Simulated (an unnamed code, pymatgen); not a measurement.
**An unknown phase: cell and symmetry from its lines**

A single-phase powder gives the lines below with neutrons of λ = 1.594 Å. Its formula is KLiIBr. Its calculated density is 3.28 g/cm³.

Simulated with pymatgen: kinematic powder neutron diffraction, constant wavelength, bound coherent scattering lengths of natural elements, Lorentz factor 1/(sin² θ cos θ), nuclear scattering alone; isotropic B of 0.97 Å² (I), 1.53 Å² (Br), 1.44 Å² (K) and 2.51 Å² (Li). Listed are lines of intensity 1 or more between 10° and 80°, the first 28.

```
2θ (°)      I
13.803   39.2
20.899   11.3
25.132  100.0
27.812   37.2
29.724   65.2
32.908   26.1
35.046    8.0
41.157   68.0
42.262    3.8
42.536   31.8
44.930   13.3
47.601   27.2
47.850    4.3
50.045   49.1
51.586   43.4
52.518    9.4
56.251    6.3
57.458    8.8
61.515    6.5
61.725   15.3
61.827    2.6
63.588    6.1
65.723   28.3
65.926    1.2
66.024   26.9
67.726   13.3
69.011   24.8
69.993   24.1
```

**Task.** Index the lines, give the cell and say what the absences tell of the space group.

The lines index on tetragonal axes, where 1/d² = (h² + k²)/a² + l²/c². Least squares over the listed lines gives 1/a² = 0.051784 and 1/c² = 0.022733 Å⁻².

| 2θ (°) | 1/d² obs | hkl | 1/d² calc |
| --- | --- | --- | --- |
| 13.803 | 0.02273 | 001 | 0.02273 |
| 20.899 | 0.05179 | 100 | 0.05178 |
| 25.132 | 0.07452 | 101 | 0.07452 |
| 27.812 | 0.09093 | 002 | 0.09093 |
| 29.724 | 0.10357 | 110 | 0.10357 |
| 32.908 | 0.12630 | 111 | 0.12630 |
| 35.046 | 0.14272 | 102 | 0.14271 |
| 41.157 | 0.19450 | 112 | 0.19450 |
| 42.262 | 0.20460 | 003 | 0.20459 |
| 42.536 | 0.20713 | 200 | 0.20713 |
| 44.930 | 0.22987 | 201 | 0.22987 |
| 47.601 | 0.25638 | 103 | 0.25638 |
| 47.850 | 0.25891 | 210 | 0.25892 |
| 50.045 | 0.28165 | 211 | 0.28165 |

(The table shows the first 14 lines; the rest index alike.) Cell: a = 4.3944 Å, c = 6.6325 Å; volume 128.1 Å³.

In the true structure no condition holds for general hkl: the lattice is primitive. The space group sets no further condition on zones or rows. Absences alone leave P4, P-4, P4/m, P422, P4mm, P-42m, P-4m2 and P4/mmm; intensities must choose among them.

Z = ρV/(1.6605 M) = 3.28 × 128.1/(1.6605 × 252.85) = 1.00, so Z = 1.

The pattern was computed from this structure, KLiIBr, P4/mmm (no. 123):

```csv
site,atom,x,y,z
1c,I,1/2,1/2,0
1b,Br,0,0,1/2
1d,K,1/2,1/2,1/2
1a,Li,0,0,0
```

A made-up structure: cell and coordinates come from a PBEsol relaxation of a made-up starting structure.

Run times and hardware (KLiIBr), all on 4 threads of Arm Neoverse V1, shared host:

| program | run | level | atoms | k-mesh | cutoff | wall time |
| --- | --- | --- | --- | --- | --- | --- |
| pymatgen | neutron powder pattern | – | – | – | – | 1.6 s |
| unnamed code | cell relaxation | PBEsol | 4 | 6×6×4 | 420 eV | 6.3 s |

[Logs are printed without paths, hosts, clocks, repeated set-up lines and the standing remarks that a program may print on its own settings, such as how far it seeks lower states.]

[A formula made up here can match a known compound.]
